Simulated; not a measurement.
# Current across vacuum gaps: Os(0001) / 4.0 Å vacuum / Os(0001) and others

Wanted: the decay constant and apparent barrier from a series of gaps about Os(0001) / 4.0 Å vacuum / Os(0001).

Program: an electronic-structure code. Level of theory: plane-wave DFT, PBE, PAW files; density and current solved under bias between two reservoirs (Landauer), atoms on ideal sites; PAW set soft_1. Results are calculated unless marked as measured.

### 1. The structure

The cell holds 24 atoms: 24 Os. Cell: a = 2.734 Å, b = 2.734 Å, c = 65.517 Å, α = 90.0°, β = 90.0°, γ = 120.0°. It derives from Os. Regions: left lead, 12 atoms (12 Os); right lead, 12 atoms (12 Os). Vacuum lies along c.

### 2. Gap of 4.0 Å

The density is solved on a 8×8 mesh with one point along the slab's normal, since vacuum closes the cell; the transmission takes a finer 18×18 mesh, because tunnelling weighs small parts of the zone. The current is taken at 300 K, and the energy step of 0.036 eV resolves that Fermi function; the density is filled with the wider smearing of 0.1 eV, which the coarser mesh needs. The outer part of each lead acts as a reservoir.

The input, input.yaml:

```yaml
crystal:
  lattice:
    - [2.7341, 0.0, 0.0]
    - [-1.36705, 2.3678000565, 0.0]
    - [0.0, 0.0, 65.5167]
  atoms:
    - { symbol: Os, position: [0.3333333333, 0.6666666667, 0.1068429881] }
    - { symbol: Os, position: [0.6666666667, 0.3333333333, 0.1398093921] }
    - { symbol: Os, position: [0.3333333333, 0.6666666667, 0.1727757961] }
    - { symbol: Os, position: [0.6666666667, 0.3333333333, 0.2057422001] }
    - { symbol: Os, position: [0.3333333333, 0.6666666667, 0.2387086041] }
    - { symbol: Os, position: [0.6666666667, 0.3333333333, 0.2716750081] }
    - { symbol: Os, position: [0.3333333333, 0.6666666667, 0.304641412] }
    - { symbol: Os, position: [0.6666666667, 0.3333333333, 0.337607816] }
    - { symbol: Os, position: [0.3333333333, 0.6666666667, 0.37057422] }
    - { symbol: Os, position: [0.6666666667, 0.3333333333, 0.403540624] }
    - { symbol: Os, position: [0.3333333333, 0.6666666667, 0.436507028] }
    - { symbol: Os, position: [0.6666666667, 0.3333333333, 0.469473432] }
    - { symbol: Os, position: [0.6666666667, 0.3333333333, 0.530526568] }
    - { symbol: Os, position: [0.3333333333, 0.6666666667, 0.563492972] }
    - { symbol: Os, position: [0.6666666667, 0.3333333333, 0.596459376] }
    - { symbol: Os, position: [0.3333333333, 0.6666666667, 0.62942578] }
    - { symbol: Os, position: [0.6666666667, 0.3333333333, 0.662392184] }
    - { symbol: Os, position: [0.3333333333, 0.6666666667, 0.695358588] }
    - { symbol: Os, position: [0.6666666667, 0.3333333333, 0.7283249919] }
    - { symbol: Os, position: [0.3333333333, 0.6666666667, 0.7612913959] }
    - { symbol: Os, position: [0.6666666667, 0.3333333333, 0.7942577999] }
    - { symbol: Os, position: [0.3333333333, 0.6666666667, 0.8272242039] }
    - { symbol: Os, position: [0.6666666667, 0.3333333333, 0.8601906079] }
    - { symbol: Os, position: [0.3333333333, 0.6666666667, 0.8931570119] }
kpoints:
  mp_grid: { grid: [8, 8, 1] }
hamiltonian:
  xc: pbe
  pseudopotentials: { kind: paw, paw: { folder: soft_1 } }
scf:
  occupations: { method: fermi_dirac, width: 0.1 }
  max_iter: 80
output:
  current_voltage:
    leads: [[5, 7], [17, 19]]
    bias: [0.4, 0.8]
    kmesh: [18, 18]
    de: 0.036
    electrode_ends: [11, 12]
  write_potential: true
  write_density: true
  volumetric_format: npy
  elf: true
```

Run with:

```sh
$ dft run input.yaml --threads 4 --pin off --max-ram 15360MiB --backend cpu --events-out ev --progress --plain --runs-dir out
```

Numbers of over 12 decimals in the logs are rounded to 6 here.

Output:

```text
Engine: dft, aarch64-unknown-linux-gnu
Pseudopotentials: kind: paw
Pseudopotential: Os, paw, valence charge 16, recommended cutoff 420 eV (normal), soft_1/Os.paw
Functional definition: PBE
  parameter kappa = 0.804
  parameter beta = 0.066725
  exchange = pbe_x(kappa = kappa, mu = beta*pi^2/3)
  correlation = pbe_c(beta = beta)
Crystal: 24 atoms, lattice volume = 424.142 Å³
Basis set: ecut = 420 eV, 8337 PW (Γ)
Bands: 231, of which v1, the nominal top of the filled ones, is band 192 counted from 1 (191 counted from 0)
Symmetry: 12 space group operations
Space group: P-6m2 (ITA 187), of the structure as read, at distance tolerance 7.5e-5 Å
k-points: 10 of 64 (time reversal used)
Non-local potential: Os, projectors of the file, l = 0: 3, l = 1: 2, l = 2: 2, l = 3: 1
PAW form: soft (Blöchl's): semilocal exchange-correlation on the pseudo side does not see the compensation charge
PAW one-centre angular grid: Os, 590 points (default); XC on 64 Gauss nodes
Initial density: superposition of atomic densities (neutral atoms: chi_scale 0, normalization atom)
Initial wavefunctions: pseudopotential atomic-orbital guess
Functional: x = pbe(κ = 0.804, μ = 0.219515), c = pbe(β = 0.066725)
SCF iter   1: F=—  HF=-273262.310371 eV  |F-HF|=—  |Δ(HF+E_count)|=         —  Δρ=5.46e-2  dr2=4.10e1  ethr=3.10e-3  ⟨swp⟩=7.0  Hψ=8938  notcnv=0  defer=17
preconditioner: auto → LDOS  [metal: Δε(μ)=0.047 eV  Ē_g=6.199 eV  σ=0.100 eV  W_gap=0.12  n_scr=108 (ndim 8)  ℏωp=25.0 eV  f_vac=0.171  D(μ)=12.55/eV (n_scr^D=48)  β→1.0]
SCF iter   2: F=—  HF=-273261.484461 eV  |F-HF|=—  |Δ(HF+E_count)|=   8.26e-1  Δρ=4.32e-2  dr2=1.15e1  ethr=3.10e-3  ⟨swp⟩=3.1  Hψ=5710  notcnv=0  defer=19
SCF iter   3: F=—  HF=-273258.069726 eV  |F-HF|=—  |Δ(HF+E_count)|=    3.41e0  Δρ=8.39e-3  dr2=1.10e0  ethr=3.01e-3  ⟨swp⟩=3.4  Hψ=5208  notcnv=0  defer=24
SCF iter   4: F=—  HF=-273257.877596 eV  |F-HF|=—  |Δ(HF+E_count)|=   1.92e-1  Δρ=2.61e-3  dr2=6.83e-2  ethr=2.87e-4  ⟨swp⟩=2.7  Hψ=4381  notcnv=0  defer=24
SCF iter   5: F=—  HF=-273257.860877 eV  |F-HF|=—  |Δ(HF+E_count)|=   1.67e-2  Δρ=6.11e-4  dr2=2.61e-3  ethr=1.78e-5  ⟨swp⟩=2.7  Hψ=3925  notcnv=0  defer=24
SCF iter   6: F=—  HF=-273257.861207 eV  |F-HF|=—  |Δ(HF+E_count)|=   3.30e-4  Δρ=3.02e-4  dr2=9.60e-4  ethr=6.81e-7  ⟨swp⟩=3.1  Hψ=4430  notcnv=0  defer=24
SCF iter   7: F=—  HF=-273257.861326 eV  |F-HF|=—  |Δ(HF+E_count)|=   1.19e-4  Δρ=1.03e-4  dr2=2.90e-4  ethr=2.50e-7  ⟨swp⟩=2.6  Hψ=3461  notcnv=0  defer=24
SCF iter   8: F=—  HF=-273257.861355 eV  |F-HF|=—  |Δ(HF+E_count)|=   2.93e-5  Δρ=5.02e-5  dr2=2.77e-5  ethr=7.55e-8  ⟨swp⟩=2.4  Hψ=3433  notcnv=0  defer=24
SCF iter   9: F=—  HF=-273257.861780 eV  |F-HF|=—  |Δ(HF+E_count)|=   4.25e-4  Δρ=2.66e-5  dr2=7.56e-6  ethr=7.21e-9  ⟨swp⟩=3.0  Hψ=3775  notcnv=0  defer=24
SCF iter  10: F=—  HF=-273257.861781 eV  |F-HF|=—  |Δ(HF+E_count)|=   5.93e-7  Δρ=8.33e-6  dr2=1.25e-6  ethr=1.97e-9  ⟨swp⟩=2.6  Hψ=3549  notcnv=0  defer=24
SCF iter  11: F=—  HF=-273257.861781 eV  |F-HF|=—  |Δ(HF+E_count)|=   2.02e-7  Δρ=3.34e-6  dr2=1.97e-7  ethr=3.25e-10  ⟨swp⟩=2.2  Hψ=3310  notcnv=0  defer=24
SCF iter  12: F=-273257.861781 eV  HF=-273257.861781 eV  |F-HF|=1.64e-8  |Δ(HF+E_count)|=   2.00e-8  Δρ=1.50e-6  dr2=2.84e-8  ethr=2.60e-11  ⟨swp⟩=8.4  Hψ=6123  notcnv=0
SCF 1 converged in 12 iterations: F = -273257.861781 eV  dr2 = 2.84e-8
  greatest PAW one-centre occupation: 1.000 electrons in one spin orbital (limit 2), on the Os atom at site 20 (counted from 0), in its partial waves of l = 0
bias +0 V, iteration  1: dr2 2.11e-1 eV, mean Fermi level 19.4685 eV
bias +0 V, iteration  2: dr2 1.08e-2 eV, mean Fermi level 19.4703 eV
bias +0 V, iteration  3: dr2 1.14e-3 eV, mean Fermi level 19.4710 eV
bias +0 V, iteration  4: dr2 1.27e-4 eV, mean Fermi level 19.4714 eV
bias +0 V, iteration  5: dr2 7.71e-6 eV, mean Fermi level 19.4716 eV
bias +0 V, iteration  6: dr2 5.18e-7 eV, mean Fermi level 19.4717 eV
bias +0 V, iteration  7: dr2 4.68e-8 eV, mean Fermi level 19.4717 eV
bias +0.4 V, iteration  1: dr2 1.52e2 eV, mean Fermi level 19.4827 eV
bias +0.4 V, iteration  2: dr2 3.04e1 eV, mean Fermi level 19.4751 eV
bias +0.4 V, iteration  3: dr2 7.26e-2 eV, mean Fermi level 19.4733 eV
bias +0.4 V, iteration  4: dr2 3.27e-3 eV, mean Fermi level 19.4733 eV
bias +0.4 V, iteration  5: dr2 4.35e-4 eV, mean Fermi level 19.4733 eV
bias +0.4 V, iteration  6: dr2 6.95e-6 eV, mean Fermi level 19.4733 eV
bias +0.4 V, iteration  7: dr2 1.05e-6 eV, mean Fermi level 19.4733 eV
bias +0.4 V, iteration  8: dr2 9.31e-8 eV, mean Fermi level 19.4733 eV
bias +0.8 V, iteration  1: dr2 3.27e-1 eV, mean Fermi level 19.4782 eV
bias +0.8 V, iteration  2: dr2 5.04e-2 eV, mean Fermi level 19.4788 eV
bias +0.8 V, iteration  3: dr2 7.92e-4 eV, mean Fermi level 19.4788 eV
bias +0.8 V, iteration  4: dr2 1.53e-4 eV, mean Fermi level 19.4787 eV
bias +0.8 V, iteration  5: dr2 4.12e-4 eV, mean Fermi level 19.4781 eV
bias +0.8 V, iteration  6: dr2 5.28e-6 eV, mean Fermi level 19.4784 eV
bias +0.8 V, iteration  7: dr2 8.38e-7 eV, mean Fermi level 19.4785 eV
bias +0.8 V, iteration  8: dr2 8.04e-8 eV, mean Fermi level 19.4785 eV
transmission: 163 of 1628 steps passed
transmission: 326 of 1628 steps passed
[...]
transmission: 1628 of 1628 steps passed
WARN: The output density's exchange-correlation potential varies sharply where the density is thin. Do not read a vacuum level from v_tot or v_xc, or from such a field of the output density. On a cell that repeats whose density bears no net charge and no dipole along the vacuum's axis use v_es (v_loc + v_h of the components); under efield.dipole_correction with no amplitude use v_es + v_field, which holds any externa [...]
SCF converged after 12 iterations
Free energy (F): -273257.861781 eV
Harris-Foulkes:  -273257.861781 eV  (|F-HF|=1.64e-8)
Internal energy: -273257.356402 eV  (E = F + TS)
E sigma→0 (E₀):  -273257.609092 eV
Entropy (-TS):   -0.505379 eV (-21.057 meV/atom)
Fermi energy:    19.461180 eV
--- Per-component energies (eV) ---
  E_band       = -4027.134144
  E_kinetic    = 11799.028499
  E_local      = -664332.586243  (includes V_loc(G=0)·N_el)
  E_nonlocal   = 4708.968972
  E_hartree    = 327847.011708
  E_xc         = -5608.894367
  E_vxc        = -5904.294052  (∫ρ·V_xc dr)
  E_paw        = -217131.418960  (= ΣΔE_a)
  E_vpaw       = -5992.377002  (= ΣTr[D̂ρ^β])
  E_aug_tail   = 0.010534  (compensation charges beyond the density's cutoff)
  E_ewald      = 269460.523456
  E_smearing   = -0.505379  (= −TS)
  E_closure    = 0.000000  (closes the sum)
  Σ components = -273257.861781   (vs F -273257.861781, Δ=0.00e0)
--- Band table (eV; the first three rows and the last of 10) ---
  k-point 0: bands = [... 188 lower, 18.0797, 18.0800, 18.0800, 18.1869, 18.3952, 18.3952, 18.3962, 18.3962, ... 35 higher]
  k-point 1: bands = [... 188 lower, 17.7022, 17.7988, 17.7997, 17.9401, 17.9415, 18.0975, 18.0986, 18.2167, ... 35 higher]
  k-point 2: bands = [... 188 lower, 18.5895, 18.6700, 18.6703, 18.7632, 18.7756, 18.8985, 19.0129, 19.0195, ... 35 higher]
  k-point 9: bands = [... 188 lower, 20.2311, 20.4414, 20.4417, 20.6040, 20.8213, 20.8237, 20.8672, 20.8742, ... 35 higher]
--- Current–voltage curve ---
  leads      : [5, 7] from 7.00 to 30.76 and [17, 19] from 34.76 to 58.52 Å, reservoirs outside 22.12 and 43.40
  electrodes : end at 30.76 and 34.76 Å
  density    : 255 bands, filled at a thermal energy of 1.000e-1 eV; current at 300 K
  bias (V)   current (A)   every other point   every other energy   edges, levels   drop (V)   electrons moved   misfit (meV)   iterations
        +0      0.0000e0            0.0000e0             0.0000e0        0.0000e0     +0.000            0.00e0           88.4   7
      +0.4     6.4703e-6           6.8173e-6            6.4701e-6       6.7306e-8     +0.309           1.48e-3          116.7   8
      +0.8     1.3328e-5           1.3182e-5            1.3318e-5       3.9221e-9     +0.636           5.69e-3          122.7   8
  At 0 V the conductance is 2.0846e-5 S, 3.2201e14 S/m².
```

Wall time 8.6 min (4 threads of Arm Neoverse V1, shared host); peak memory 3 GiB; 28 min of CPU time.

Numbers from this step:

- free energy: -273257.8618 eV
- energy at zero smearing: -273257.6091 eV
- Fermi energy: 19.46 eV
- conductance at 0 V: 3.22e14 S/m²
- conductance at 0 V per cell: 0.2691 G₀
- current at 0.4 V: 6.47e-6 A
- voltage drop at 0.4 V: 0.3093 V
- current at 0.8 V: 1.33e-5 A
- voltage drop at 0.8 V: 0.6363 V
- cell area: 6.474 Å²
- I/V at the lowest positive bias, per cell: 0.2088 G₀

Cell area 6.474 Å². The current through one cell, I by bias:

| bias (V) | current through one cell, I (μA) |
| --- | --- |
| 0.000 | 0 |
| 0.400 | 6.47 |
| 0.800 | 13.3 |

Curves for up to five of the biases; the window between the two Fermi levels is ±V/2. Transmission per spin, zone mean against energy, zero at the mean Fermi level; read off at these points:

| energy (eV) | 0 V | 0.4 V | 0.8 V |
| --- | --- | --- | --- |
| -0.684 | - | - | 0.124 |
| -0.612 | - | - | 0.119 |
| -0.540 | - | - | 0.128 |
| -0.504 | - | - | 0.158 |
| -0.432 | - | 0.181 | 0.171 |
| -0.360 | - | 0.207 | 0.200 |
| -0.288 | 0.194 | 0.197 | 0.201 |
| -0.216 | 0.217 | 0.198 | 0.210 |
| -0.180 | 0.231 | 0.178 | 0.200 |
| -0.144 | 0.245 | 0.183 | 0.195 |
| -0.108 | 0.230 | 0.198 | 0.191 |
| -0.036 | 0.303 | 0.197 | 0.183 |
| 0.000 | 0.250 | 0.254 | 0.210 |
| 0.036 | 0.271 | 0.197 | 0.204 |
| 0.108 | 0.261 | 0.220 | 0.214 |
| 0.180 | 0.242 | 0.242 | 0.222 |
| 0.216 | 0.255 | 0.253 | 0.261 |
| 0.288 | 0.274 | 0.275 | 0.242 |
| 0.360 | - | 0.224 | 0.259 |
| 0.432 | - | 0.249 | 0.236 |
| 0.504 | - | - | 0.239 |
| 0.540 | - | - | 0.223 |
| 0.612 | - | - | 0.235 |
| 0.684 | - | - | 0.220 |

The open channels of the leads at 0 V, zone mean by energy, zero at the Fermi level:

| energy (eV) | channels left | channels right |
| --- | --- | --- |
| -0.288 | 1.23 | 1.23 |
| -0.252 | 1.23 | 1.23 |
| -0.216 | 1.23 | 1.23 |
| -0.180 | 1.23 | 1.23 |
| -0.144 | 1.23 | 1.23 |
| -0.108 | 1.21 | 1.21 |
| -0.072 | 1.21 | 1.21 |
| -0.036 | 1.28 | 1.28 |
| 0.000 | 1.19 | 1.19 |
| 0.036 | 1.23 | 1.23 |
| 0.072 | 1.23 | 1.23 |
| 0.108 | 1.26 | 1.26 |
| 0.144 | 1.21 | 1.21 |
| 0.180 | 1.21 | 1.21 |
| 0.216 | 1.21 | 1.21 |
| 0.252 | 1.21 | 1.21 |
| 0.288 | 1.21 | 1.21 |

Hartree potential energy less that at 0 V, planar mean against z:

| z (Å) | 0.4 V (eV) | 0.8 V (eV) |
| --- | --- | --- |
| 0 | -9.2e-4 | 0.0044 |
| 2 | 0.0765 | 0.159 |
| 4 | 0.153 | 0.311 |
| 6 | 0.204 | 0.411 |
| 8 | 0.202 | 0.408 |
| 10 | 0.201 | 0.405 |
| 12 | 0.197 | 0.398 |
| 14 | 0.191 | 0.387 |
| 16 | 0.181 | 0.370 |
| 18 | 0.169 | 0.346 |
| 20 | 0.167 | 0.338 |
| 22 | 0.150 | 0.302 |
| 24 | 0.149 | 0.298 |
| 26 | 0.136 | 0.278 |
| 28 | 0.123 | 0.273 |
| 30 | 0.129 | 0.277 |
| 32 | 0.0322 | 0.0985 |
| 34 | -0.0862 | -0.215 |
| 36 | -0.107 | -0.245 |
| 38 | -0.118 | -0.265 |
| 40 | -0.138 | -0.298 |
| 42 | -0.157 | -0.329 |
| 44 | -0.159 | -0.330 |
| 46 | -0.166 | -0.338 |
| 48 | -0.173 | -0.352 |
| 50 | -0.182 | -0.365 |
| 52 | -0.190 | -0.380 |
| 54 | -0.195 | -0.387 |
| 56 | -0.198 | -0.393 |
| 58 | -0.199 | -0.395 |
| 60 | -0.196 | -0.388 |
| 62 | -0.135 | -0.265 |
| 64 | -0.0594 | -0.112 |

ELF in the ca plane at fractional y = 0.333, with atoms of Os within 0.2 Å of it. It is the smooth field of the valence electrons, not physical close to the nuclei.

Ten even steps from '0' (0.00) to '9' (0.59), each cell a mean:
```
89755544565689756544565689756545555421000000
99965655554899965655555899955556666421000000
97974655554988964655555988965556776421000000
99965654555899965554555899955555665421000000
78656555555578656555555578656555554321000000
55555466545555555466545555455566543321000000
56554467545556554467545555554567543321000000
55555456545455555456555455455456544321000000
```
Columns run along c (16.0 Å, from fractional 0.73 to 0.97 of the cell), rows up along a (2.7 Å). Atoms in or near the plane, at fractional coordinates: Os at (0.73, 0.67), Os at (0.79, 0.67), Os at (0.86, 0.67).

Electrostatic potential energy in the ca plane at fractional y = 0.333, with atoms of Os within 0.2 Å of it. With pseudopotentials it is smooth inside the atoms' cores, unlike the true potential.

Ten even steps from '0' (-57 eV) to '9' (25 eV), each cell a mean:
```
32478888898632478888898532589888899999999999
00158999997300168999997200268999999999999999
00048999997200158999996200168999999999999999
10258998997300268988997300268999999999999999
44588877888744588877888644689877899999999999
87899865789887898765789887898765789999999999
88999755689988998755689988998755789999999999
77889866789877888866789877898766799999999999
```
Columns run along c (16.0 Å, from fractional 0.73 to 0.97 of the cell; values clipped at the 3rd and 97th percentile), rows up along a (2.7 Å). Atoms in or near the plane, at fractional coordinates: Os at (0.73, 0.67), Os at (0.79, 0.67), Os at (0.86, 0.67).

Valence density in the ca plane at fractional y = 0.333, with atoms of Os within 0.2 Å of it. It is the smooth field of the valence electrons, not physical close to the nuclei.

Values in e/Å³, 5 rows by 16 columns, each cell a mean:
```
4.3 0.8 0.5 0.5 3.6 1.9 0.5 0.5 2.2 3.3 0.5 0.5 0.1 0.0 0.0 0.0
7.5 1.3 0.4 0.5 6.4 3.4 0.4 0.4 4.0 5.9 0.5 0.3 0.1 0.0 0.0 0.0
4.1 0.8 0.6 0.5 3.5 1.8 0.5 0.5 2.1 3.2 0.5 0.5 0.1 0.0 0.0 0.0
0.7 0.4 1.3 0.5 0.6 0.5 1.0 0.9 0.5 0.6 0.6 1.3 0.2 0.0 0.0 0.0
0.7 0.4 1.3 0.5 0.6 0.5 1.0 0.9 0.5 0.6 0.6 1.2 0.2 0.0 0.0 0.0
```
Columns run along c (16.0 Å, from fractional 0.73 to 0.97 of the cell), rows up along a (2.7 Å). Atoms in or near the plane, at fractional coordinates: Os at (0.73, 0.67), Os at (0.79, 0.67), Os at (0.86, 0.67).

I/V at 0.4 V is 0.2088 G0 per cell. The conductance at 0 V is 1.3 times that: the 0 V transmission averaged over ±0.2 eV is 0.25; the step from there to 0.21 is the change of the transmission under bias.

By hand: at 0.8 V the transmission averages 0.215 per spin between −V/2 and V/2, so I ≈ G0 T V = 7.748×10⁻⁵ S × 0.215 × 0.8 V = 1.3e-5 A, against 1.3e-5 A from the program's sum.

(Part 1 of 2 ends here.)

[Logs are printed without paths, hosts, clocks, repeated set-up lines and the standing remarks that a program may print on its own settings, such as how far it seeks lower states.]

[Hosts, paths, dates, database ids (printed as entryN), source tags and the programs' standing remarks are cut or masked in the printed files.]
